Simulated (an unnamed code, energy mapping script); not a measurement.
# CrTe in the zinc-blende structure: J from the energies of magnetic orders (isotropic strain to volume × 1.1)

How strongly do the moments of CrTe in the zinc-blende structure couple under PBE+U (2.45 eV)? The plan is to run several orders and fit a Heisenberg model.

Main program and level: unnamed code; PBE with U = 2.45 eV on Cr d, ortho-atomic projectors; plane waves, U on orthogonalised atomic orbitals unless named otherwise, collinear spin, no spin–orbit coupling.

## 1. Set-up

The structure is cubic, space group F-43m (No. 216). The conventional cell has a = 6.598 Å, b = 6.598 Å, c = 6.598 Å, α = 90.00°, β = 90.00°, γ = 90.00°. Cr has 4 Te at 2.86 Å nearest. Nearest to Te lie 4 Cr at 2.86 Å. zincblende prototype, lattice guessed from radii. Farther neighbours and most contacts between anions are not listed.

Coordinates:

```cif
data_structure
_symmetry_space_group_name_H-M 'P 1'
_symmetry_Int_Tables_number 1
_cell_length_a 4.6654
_cell_length_b 4.6654
_cell_length_c 4.6654
_cell_angle_alpha 60.000
_cell_angle_beta 60.000
_cell_angle_gamma 60.000
_cell_volume 71.81
loop_
_atom_site_label
_atom_site_type_symbol
_atom_site_fract_x
_atom_site_fract_y
_atom_site_fract_z
_atom_site_occupancy
Cr1 Cr 0.00000 0.00000 0.00000 1
Te2 Te 0.25000 0.25000 0.25000 1
```

This cell was built for the study (zincblende prototype, lattice guessed from radii), not taken from an experiment; the compound need not form in this structure.

The parent cell was relaxed beforehand in the unnamed code under PBE with U = 4.02 eV on Cr d, ortho-atomic projectors, from parallel moments.

This cell differs from the relaxed one by: isotropic strain to volume × 1.1. Atoms follow the cell and are not relaxed.

The U corrects the self-interaction that lets semilocal functionals spread d and f electrons too far. Its value here is typed, not computed.

## 2. A run to fix the orbital filling

A corrected shell can settle in several orbital fillings. One parallel run, with an occupation width a fifth wider than the orders use, therefore is to supply the occupation matrices. All orders start from them.

input.yaml reads:

```yaml
crystal:
  lattice:
    - [0.0, 3.2989636916, 3.2989636916]
    - [3.2989636916, 0.0, 3.2989636916]
    - [3.2989636916, 3.2989636916, 0.0]
  atoms:
    - { symbol: Cr, position: [0.0, 0.0, 0.0], spin: 3.0 }
    - { symbol: Te, position: [0.25, 0.25, 0.25] }
magnetization:
  spin_polarized: true
kpoints:
  mp_grid: { grid: [10, 10, 10] }
hamiltonian:
  xc: pbe
  hubbard:
    sites: [{ species: Cr, l: d, u_eff: 2.45 }]
    projectors: ortho-atomic
scf:
  occupations: { method: fermi_dirac, width: 0.036 }
output:
  eigenvalues: true
```

Launch:

```
dft run input.yaml --threads 4 --pin off --max-ram 8192MiB --backend cpu --events-out ev --progress --plain --runs-dir out
```

Numbers of over 12 decimals in the logs are rounded to 6 here.

Log:

```text
Engine: dft, aarch64-unknown-linux-gnu
Pseudopotentials: kind: paw
Pseudopotential: Cr, paw, valence charge 14, recommended cutoff 420 eV (normal), Cr.paw
Pseudopotential: Te, paw, valence charge 16, recommended cutoff 420 eV (normal), Te.paw
Functional definition: PBE
  parameter kappa = 0.804
  parameter beta = 0.066725
  exchange = pbe_x(kappa = kappa, mu = beta*pi^2/3)
  correlation = pbe_c(beta = beta)
Crystal: 2 atoms, lattice volume = 71.806 Å³
Basis set: ecut = 420 eV, 1411 PW (Γ)
Bands: 21, of which v1, the nominal top of the filled ones, is band 15 counted from 1 (14 counted from 0)
Symmetry: 24 space group operations
Space group: F-43m (ITA 216), of the structure as read, at distance tolerance 4.2e-5 Å
Magnetic group: BNS 216.74 (UNI 1576), of the structure as read, at distance tolerance 4.2e-5 Å
k-points: 47 of 1000 (time reversal used)
Non-local potential: Cr, projectors of the file, l = 0: 3, l = 1: 2, l = 2: 3, l = 3: 1
Non-local potential: Te, projectors of the file, l = 0: 2, l = 1: 2, l = 2: 2, l = 3: 2
PAW form: soft (Blöchl's): semilocal exchange-correlation on the pseudo side does not see the compensation charge
PAW one-centre angular grid: Cr, 590 points (default); XC on 64 Gauss nodes
PAW one-centre angular grid: Te, 590 points (default); XC on 64 Gauss nodes
Initial density: superposition of atomic densities (chi_scale 0.1, normalization cell)
Starting moments: Σ|m| = 3 μB on 1 of 2 sites
Initial wavefunctions: pseudopotential atomic-orbital guess
Functional: x = pbe(κ = 0.804, μ = 0.219515), c = pbe(β = 0.066725)
SCF iter   1: F=—  HF=-10356.156805 eV  |F-HF|=—  |Δ(HF+E_count)|=         —  Δρ=4.18e-2 (↑2.32e-2 ↓4.18e-2)  dr2=3.39e0  dr2_m=2.28e-1  M=4.000 μB ∫|m|=4.176 μB  β_m=1.00  ethr=3.10e-3  ⟨swp⟩=5.9  Hψ=9559  notcnv=0
preconditioner: auto → Kerker (q_TF=auto, 2.359 Å⁻¹)  [metal: Δε(μ)=0.034 eV  Ē_g=7.392 eV  σ=0.036 eV  W_gap=0.23  n_scr=14 (ndim 8)  ℏωp=15.2 eV  f_vac=0.103  D(μ)=2.25/eV (n_scr^D=14)]
spin=Collinear: Kerker preconditioning applied to the charge; magnetization (m = ρ↑ − ρ↓) channel mixes plain (no charge-response kernel on spin).
SCF iter   2: F=—  HF=-10356.156705 eV  |F-HF|=—  |Δ(HF+E_count)|=   9.96e-5  Δρ=2.02e-2 (↑9.78e-3 ↓2.02e-2)  dr2=5.01e-1  dr2_m=1.01e-1  M=4.000 μB ∫|m|=4.545 μB  β_m=1.00  ethr=3.10e-3  ⟨swp⟩=2.7  Hψ=4065  notcnv=0  defer=85
SCF iter   3: F=—  HF=-10356.175038 eV  |F-HF|=—  |Δ(HF+E_count)|=   1.83e-2  Δρ=1.03e-2 (↑1.03e-2 ↓7.24e-3)  dr2=8.88e-2  dr2_m=2.66e-2  M=4.000 μB ∫|m|=4.731 μB  β_m=1.00  ethr=1.67e-3  ⟨swp⟩=2.0  Hψ=2719  notcnv=0  defer=88
[...]
Mixer restart at iter 12: flushing history
spin-set hold released at iteration 12 (settled: charge residual and site-moment steps within their bounds): the magnetisation degrees of freedom join the quasi-Newton model from the next iteration; the mixer history was flushed
SCF iter  13: F=—  HF=-10356.416451 eV  |F-HF|=—  |Δ(HF+E_count)|=   4.55e-4  Δρ=1.39e-4 (↑1.39e-4 ↓3.67e-5)  dr2=1.29e-5  dr2_m=4.87e-6  M=4.000 μB ∫|m|=4.865 μB  β_m=0.65  ethr=1.32e-8  ⟨swp⟩=2.3  Hψ=3131  notcnv=0  defer=88
SCF iter  14: F=—  HF=-10356.416907 eV  |F-HF|=—  |Δ(HF+E_count)|=   4.56e-4  Δρ=3.63e-5 (↑3.18e-5 ↓3.63e-5)  dr2=1.22e-6  dr2_m=7.83e-8  M=4.000 μB ∫|m|=4.868 μB  β_m=0.65  ethr=1.32e-8  ⟨swp⟩=2.5  Hψ=3366  notcnv=0  defer=88
SCF iter  15: F=—  HF=-10356.416908 eV  |F-HF|=—  |Δ(HF+E_count)|=   5.32e-7  Δρ=3.18e-5 (↑3.18e-5 ↓1.27e-5)  dr2=8.69e-7  dr2_m=2.72e-7  M=4.000 μB ∫|m|=4.868 μB  β_m=0.65  ethr=4.05e-9  ⟨swp⟩=2.1  Hψ=3297  notcnv=0  defer=88
SCF iter  16: F=-10356.416908 eV  HF=-10356.416907 eV  |F-HF|=1.76e-8  |Δ(HF+E_count)|=   2.51e-8  Δρ=7.26e-6 (↑6.13e-6 ↓7.26e-6)  dr2=5.86e-8  dr2_m=1.81e-8  M=4.000 μB ∫|m|=4.868 μB  ethr=3.33e-10  ⟨swp⟩=4.5  Hψ=5739  notcnv=0
SCF 1 converged in 16 iterations: F = -10356.416908 eV  dr2 = 5.86e-8
[...]
SCF converged after 16 iterations
Magnetization: 4.0000 μB (17.0000 up, 13.0000 down)
Absolute magnetization: 4.8711 μB (∫|ρ↑−ρ↓|, with the PAW one-centre terms)
Spin contamination: 0.3294 ħ² per cell (⟨S²⟩ above its minimum at these occupations)
Per-site moments (μB) at R_I (Å): [(3.984336, 1.178507), (-0.313534, 1.178507)]
Free energy (F): -10356.416908 eV
Harris-Foulkes:  -10356.416907 eV  (|F-HF|=1.76e-8)
Internal energy: -10356.411554 eV  (E = F + TS)
E sigma→0 (E₀):  -10356.414231 eV
Entropy (-TS):   -0.005353 eV (-2.677 meV/atom)
Fermi energy:    5.387656 eV
--- Per-component energies (eV) ---
  E_band       = -627.711643
  E_kinetic    = 519.537280
  E_local      = -3738.874197  (includes V_loc(G=0)·N_el)
  E_nonlocal   = -222.855339
  E_hartree    = 1862.667701
  E_xc         = -259.589672
  E_vxc        = -276.305486  (∫ρ·V_xc dr)
  E_hubbard    = 0.687077  (on-site DFT+U / exact-exchange correction)
  E_vhub       = -4.516246  (the Hubbard potential's part of the band-sum identity)
  E_paw        = -5864.534840  (= ΣΔE_a)
  E_vpaw       = -630.024590  (= ΣTr[D̂ρ^β])
  E_aug_tail   = 0.000185  (compensation charges beyond the density's cutoff)
  E_ewald      = -2653.449750
  E_smearing   = -0.005353  (= −TS)
  E_closure    = 0.000000  (closes the sum)
  Σ components = -10356.416908   (vs F -10356.416908, Δ=0.00e0)
--- Band table (eV; the first three rows and the last of 94) ---
  k-point 0 ↑: bands = [... 11 lower, 2.6666, 2.6666, 3.5972, 3.5972, 6.8384, 6.8384, 6.8384, 7.0116, ... 2 higher]
  k-point 1 ↑: bands = [... 11 lower, 2.6824, 2.6824, 3.5955, 3.5955, 6.1230, 6.7378, 6.7378, 7.6493, ... 2 higher]
  k-point 2 ↑: bands = [... 11 lower, 2.7194, 2.7194, 3.6012, 3.6012, 5.3425, 6.4924, 6.4924, 8.1313, ... 2 higher]
  k-point 46 ↓: bands = [... 11 lower, 3.1408, 3.5438, 8.3011, 8.9800, 9.4608, 9.5448, 9.9226, 11.3817, ... 2 higher]
Occupation matrices written to <dir>
```

Wall time 6 s (4 threads of Arm Neoverse V2, shared host); peak memory 0.48 GiB; 22 s of CPU time.

Numbers from this step:

```yaml
final_state: ferromagnetic
electrons_in_the_corrected_shells: 4.809 e
largest_moment: 3.984 μB
```

## 3. Run 1 (parallel; cell A, 4 atoms)

Each cell gets its own parallel run on the same mesh, so that most of the mesh error cancels in the differences.

input.yaml reads:

```yaml
crystal:
  lattice:
    - [0.0, -3.2989636916, -3.2989636916]
    - [-3.2989636916, 0.0, -3.2989636916]
    - [3.2989636916, 3.2989636916, -6.5979273832]
  atoms:
    - { symbol: Cr, position: [0.5, 0.5, 0.5], spin: 3.0 }
    - { symbol: Cr, position: [0.0, 0.0, 0.0], spin: 3.0 }
    - { symbol: Te, position: [0.125, 0.125, 0.625] }
    - { symbol: Te, position: [0.625, 0.625, 0.125] }
magnetization:
  spin_polarized: true
kpoints:
  mp_grid: { grid: [9, 9, 9] }
hamiltonian:
  xc: pbe
  hubbard:
    sites:
      - { species: Cr, l: d, u_eff: 2.45 }
      - { site: 0, l: d, u_eff: 2.45, starting_ns: [{ spin: up, occupation_matrix: cr1_major }, { spin: down, occupation_matrix: cr1_minor }] }
      - { site: 1, l: d, u_eff: 2.45, starting_ns: [{ spin: up, occupation_matrix: cr1_major }, { spin: down, occupation_matrix: cr1_minor }] }
    projectors: ortho-atomic
    occupation_matrices:
      cr1_major:
        matrix:
          - [0.974, 0.0, 0.0, 0.0, 0.0]
          - [0.0, 0.883, 0.0, 0.0, 0.0]
          - [0.0, 0.0, 0.883, 0.0, 0.0]
          - [0.0, 0.0, 0.0, 0.974, 0.0]
          - [0.0, 0.0, 0.0, 0.0, 0.883]
      cr1_minor:
        matrix:
          - [0.021, 0.0, 0.0, 0.0, 0.0]
          - [0.0, 0.056, 0.0, 0.0, 0.0]
          - [0.0, 0.0, 0.056, 0.0, 0.0]
          - [0.0, 0.0, 0.0, 0.021, 0.0]
          - [0.0, 0.0, 0.0, 0.0, 0.056]
scf:
  occupations: { method: fermi_dirac, width: 0.03 }
output:
  eigenvalues: true
```

Log:

```text
[...]
Crystal: 4 atoms, lattice volume = 143.613 Å³
Basis set: ecut = 420 eV, 2815 PW (Γ)
Bands: 40, of which v1, the nominal top of the filled ones, is band 30 counted from 1 (29 counted from 0)
Symmetry: 12 space group operations
[...]
k-points: 85 of 729 (time reversal used)
[...]
Starting moments: Σ|m| = 6 μB on 2 of 4 sites
[...]
SCF iter   1: F=—  HF=-20712.649081 eV  |F-HF|=—  |Δ(HF+E_count)|=         —  Δρ=4.26e-2 (↑2.16e-2 ↓4.26e-2)  dr2=6.32e0  dr2_m=5.19e-1  M=8.000 μB ∫|m|=8.459 μB  β_m=1.00  ethr=3.10e-3  ⟨swp⟩=6.7  Hψ=27005  notcnv=0
[...]
SCF iter  16: F=-20712.831780 eV  HF=-20712.831780 eV  |F-HF|=1.90e-8  |Δ(HF+E_count)|=   9.70e-8  Δρ=3.38e-6 (↑3.38e-6 ↓2.87e-6)  dr2=4.67e-8  dr2_m=1.74e-9  M=8.000 μB ∫|m|=9.738 μB  ethr=1.67e-10  ⟨swp⟩=6.0  Hψ=20399  notcnv=0
SCF 1 converged in 16 iterations: F = -20712.831780 eV  dr2 = 4.67e-8
[...]
SCF converged after 16 iterations
Magnetization: 8.0000 μB (34.0000 up, 26.0000 down)
Absolute magnetization: 9.7441 μB (∫|ρ↑−ρ↓|, with the PAW one-centre terms)
[...]
Per-site moments (μB) at R_I (Å): [(3.984336, 1.178507), (3.984336, 1.178507), (-0.313451, 1.178507), (-0.313451, 1.178507)]
Free energy (F): -20712.831780 eV
[...]
Internal energy: -20712.824315 eV  (E = F + TS)
E sigma→0 (E₀):  -20712.828048 eV
Entropy (-TS):   -0.007465 eV (-1.866 meV/atom)
Fermi energy:    5.395293 eV
[...]
--- Specified on-site occupations, and those of the state reported ---
  electrons in the specified blocks: 9.6140 specified, 9.6169 found
  site 1 (l=d) ↑: largest change of an orbital's occupation 0.0009; electrons 4.5970 specified, 4.5974 found; spectral distance 0.0018
[...]
site 0 (l=d) ↓: largest change of an orbital's occupation 0.0003; electrons 0.2100 specified, 0.2111 found; spectral distance 0.0005
[...]
--- Band table (eV; the first three rows and the last of 170) ---
  k-point 0 ↑: bands = [... 26 lower, 3.5964, 3.5964, 3.7158, 3.7158, 4.0682, 5.8960, 5.8960, 6.8382, ... 6 higher]
  k-point 1 ↑: bands = [... 26 lower, 3.5956, 3.5956, 3.7064, 3.7064, 4.1173, 5.9239, 5.9239, 6.4767, ... 6 higher]
  k-point 2 ↑: bands = [... 26 lower, 3.5946, 3.5946, 3.6819, 3.6819, 4.2621, 6.0033, 6.0033, 6.0339, ... 6 higher]
  k-point 84 ↓: bands = [... 26 lower, 8.4779, 8.4864, 9.0310, 9.0347, 9.2575, 9.3052, 9.7149, 9.7289, ... 6 higher]
Occupation matrices written to <dir>
```

The job ended after 41 s (4 threads; peak memory 1 GiB).

Spin moment in the sphere by atom:

| atom | spin moment in the sphere (μB) |
| --- | --- |
| Cr1 | 3.98 |
| Cr2 | 3.98 |
| Te3 | -0.31 |
| Te4 | -0.31 |

The run ends ferromagnetic.

## 4. Run 2 (compensated +−; cell A, 4 atoms)

This order reverses 6 of the 12 neighbours at 4.67 Å and 6 of the 6 neighbours at 6.60 Å, counted for an average magnetic atom.

Changes to input.yaml since step 3:

```diff
@@ -7,3 +7,3 @@
     - { symbol: Cr, position: [0.5, 0.5, 0.5], spin: 3.0 }
-    - { symbol: Cr, position: [0.0, 0.0, 0.0], spin: 3.0 }
+    - { symbol: Cr, position: [0.0, 0.0, 0.0], spin: -3.0 }
     - { symbol: Te, position: [0.125, 0.125, 0.625] }
@@ -20,3 +20,3 @@
       - { site: 0, l: d, u_eff: 2.45, starting_ns: [{ spin: up, occupation_matrix: cr1_major }, { spin: down, occupation_matrix: cr1_minor }] }
-      - { site: 1, l: d, u_eff: 2.45, starting_ns: [{ spin: up, occupation_matrix: cr1_major }, { spin: down, occupation_matrix: cr1_minor }] }
+      - { site: 1, l: d, u_eff: 2.45, starting_ns: [{ spin: up, occupation_matrix: cr1_minor }, { spin: down, occupation_matrix: cr1_major }] }
     projectors: ortho-atomic
```

Log:

```text
[...]
Crystal: 4 atoms, lattice volume = 143.613 Å³
Basis set: ecut = 420 eV, 2815 PW (Γ)
Bands: 40, of which v1, the nominal top of the filled ones, is band 30 counted from 1 (29 counted from 0)
Symmetry: 6 space group operations
[...]
k-points: 85 of 729 (time reversal used)
[...]
Starting moments: Σ|m| = 6 μB on 2 of 4 sites
Starting magnetic order: antiferromagnet; a translation exchanges its spin sublattices: spin-degenerate at every k-point
[...]
SCF iter   1: F=—  HF=-20712.387447 eV  |F-HF|=—  |Δ(HF+E_count)|=         —  Δρ=3.43e-2 (↑3.43e-2 ↓3.43e-2)  dr2=7.07e0  dr2_m=4.49e-1  M=0.000 μB ∫|m|=8.158 μB  β_m=1.00  ethr=3.10e-3  ⟨swp⟩=6.0  Hψ=13755  notcnv=0  defer=1
[...]
SCF iter  17: F=-20712.431534 eV  HF=-20712.431534 eV  |F-HF|=3.25e-8  |Δ(HF+E_count)|=   5.29e-8  Δρ=1.69e-6 (↑1.69e-6 ↓1.69e-6)  dr2=3.42e-8  dr2_m=6.96e-10  M=0.000 μB ∫|m|=9.450 μB  ethr=1.67e-10  ⟨swp⟩=8.2  Hψ=10407  notcnv=0
SCF 1 converged in 17 iterations: F = -20712.431534 eV  dr2 = 3.42e-8
[...]
SCF converged after 17 iterations
Magnetization: 0.0000 μB (30.0000 up, 30.0000 down)
Absolute magnetization: 9.4565 μB (∫|ρ↑−ρ↓|, with the PAW one-centre terms)
[...]
Per-site moments (μB) at R_I (Å): [(3.967342, 1.178507), (-3.967342, 1.178507), (-0.205528, 1.178507), (0.205528, 1.178507)]
Free energy (F): -20712.431534 eV
[...]
Internal energy: -20712.417523 eV  (E = F + TS)
E sigma→0 (E₀):  -20712.424529 eV
Entropy (-TS):   -0.014010 eV (-3.503 meV/atom)
Fermi energy:    5.271144 eV
[...]
--- Specified on-site occupations, and those of the state reported ---
  electrons in the specified blocks: 9.6140 specified, 9.5809 found
[...]
--- Band table (eV; the first three rows and the last of 170) ---
  k-point 0 ↑: bands = [... 26 lower, 4.3347, 4.3347, 5.6839, 6.2998, 6.2998, 7.3452, 8.7548, 9.2999, ... 6 higher]
  k-point 1 ↑: bands = [... 26 lower, 4.3325, 4.3325, 5.5882, 6.2967, 6.2967, 7.4655, 8.7785, 9.3067, ... 6 higher]
  k-point 2 ↑: bands = [... 26 lower, 4.3270, 4.3270, 5.3823, 6.2890, 6.2890, 7.7365, 8.8509, 9.3236, ... 6 higher]
  k-point 84 ↓: bands = [... 26 lower, 3.6683, 4.1426, 4.4954, 4.7252, 4.8266, 8.5347, 8.8743, 9.2297, ... 6 higher]
Occupation matrices written to <dir>
```

Elapsed: 22 s, on 4 threads; peak memory 0.94 GiB.

Spin moment in the sphere by atom:

| atom | spin moment in the sphere (μB) |
| --- | --- |
| Cr1 | 3.97 |
| Cr2 | -3.97 |
| Te3 | -0.21 |
| Te4 | 0.21 |

The run ends antiferromagnetic, 201.76 meV a magnetic atom above the parallel order of its cell (energies taken at zero occupation width, not the printed F).

## 5. Parallel start in cell B (4 atoms)

The parallel order again, as the reference for this cell.

This run holds the same structure in another cell (c 8.081 → 6.598 Å, α 73.2 → 90.0°, β 73.2 → 90.0°, γ 60.0 → 90.0°).

input.yaml reads:

```yaml
crystal:
  lattice:
    - [0.0, -3.2989636916, -3.2989636916]
    - [0.0, 3.2989636916, -3.2989636916]
    - [6.5979273832, 0.0, 0.0]
  atoms:
    - { symbol: Cr, position: [0.5, 0.5, 0.5], spin: 3.0 }
    - { symbol: Cr, position: [0.0, 0.0, 0.0], spin: 3.0 }
    - { symbol: Te, position: [0.0, 0.5, 0.75] }
    - { symbol: Te, position: [0.5, 0.0, 0.25] }
magnetization:
  spin_polarized: true
kpoints:
  mp_grid: { grid: [8, 8, 6] }
hamiltonian:
  xc: pbe
  hubbard:
    sites:
      - { species: Cr, l: d, u_eff: 2.45 }
      - { site: 0, l: d, u_eff: 2.45, starting_ns: [{ spin: up, occupation_matrix: cr1_major }, { spin: down, occupation_matrix: cr1_minor }] }
      - { site: 1, l: d, u_eff: 2.45, starting_ns: [{ spin: up, occupation_matrix: cr1_major }, { spin: down, occupation_matrix: cr1_minor }] }
    projectors: ortho-atomic
    occupation_matrices:
      cr1_major:
        matrix:
          - [0.974, 0.0, 0.0, 0.0, 0.0]
          - [0.0, 0.883, 0.0, 0.0, 0.0]
          - [0.0, 0.0, 0.883, 0.0, 0.0]
          - [0.0, 0.0, 0.0, 0.974, 0.0]
          - [0.0, 0.0, 0.0, 0.0, 0.883]
      cr1_minor:
        matrix:
          - [0.021, 0.0, 0.0, 0.0, 0.0]
          - [0.0, 0.056, 0.0, 0.0, 0.0]
          - [0.0, 0.0, 0.056, 0.0, 0.0]
          - [0.0, 0.0, 0.0, 0.021, 0.0]
          - [0.0, 0.0, 0.0, 0.0, 0.056]
scf:
  occupations: { method: fermi_dirac, width: 0.03 }
output:
  eigenvalues: true
```

Log:

```text
[...]
Crystal: 4 atoms, lattice volume = 143.613 Å³
Basis set: ecut = 420 eV, 2799 PW (Γ)
Bands: 40, of which v1, the nominal top of the filled ones, is band 30 counted from 1 (29 counted from 0)
Symmetry: 16 space group operations
[...]
k-points: 60 of 384 (time reversal used)
[...]
Starting moments: Σ|m| = 6 μB on 2 of 4 sites
[...]
k-point 0 ↑: bands = [... 26 lower, 3.5997, 3.6012, 3.7216, 3.8770, 3.9349, 4.7155, 4.7155, 6.8385, ... 6 higher]
  k-point 1 ↑: bands = [... 26 lower, 3.5870, 3.6091, 3.6739, 3.7134, 4.2645, 4.8540, 4.8540, 6.2541, ... 6 higher]
  k-point 2 ↑: bands = [... 26 lower, 3.5576, 3.5622, 3.6310, 3.6912, 4.7162, 5.2111, 5.2111, 5.7057, ... 6 higher]
  k-point 59 ↓: bands = [... 26 lower, 8.3418, 8.3418, 9.0179, 9.0179, 9.4584, 9.4584, 9.5539, 9.5539, ... 6 higher]
Occupation matrices written to <dir>
[key lines of the parts left out:]
SCF converged after 16 iterations
Magnetization: 8.0000 μB (34.0000 up, 26.0000 down)
Free energy (F): -20712.830067 eV
Fermi energy:    5.390776 eV
```

The job ended after 25 s (4 threads; peak memory 0.82 GiB; 94 s of CPU time).

The run ends ferromagnetic. For each magnetic atom its energy differs from the parallel run of the first cell by 1.10 meV, an error that one common reference would have brought in.

(Continued in part 2 of 2.)

[Logs and program files are shortened in this print: banners, set-up blocks, solver, clock and traceback lines can be left out without a mark of their own.]

[Logs are printed without paths, hosts, clocks, repeated set-up lines and the standing remarks that a program may print on its own settings, such as how far it seeks lower states.]

[Hosts, paths, dates, database ids (printed as entryN), source tags and the programs' standing remarks are cut or masked in the printed files.]

[Where a cell is said to come from a database of computed structures, the database is the Materials Project.]
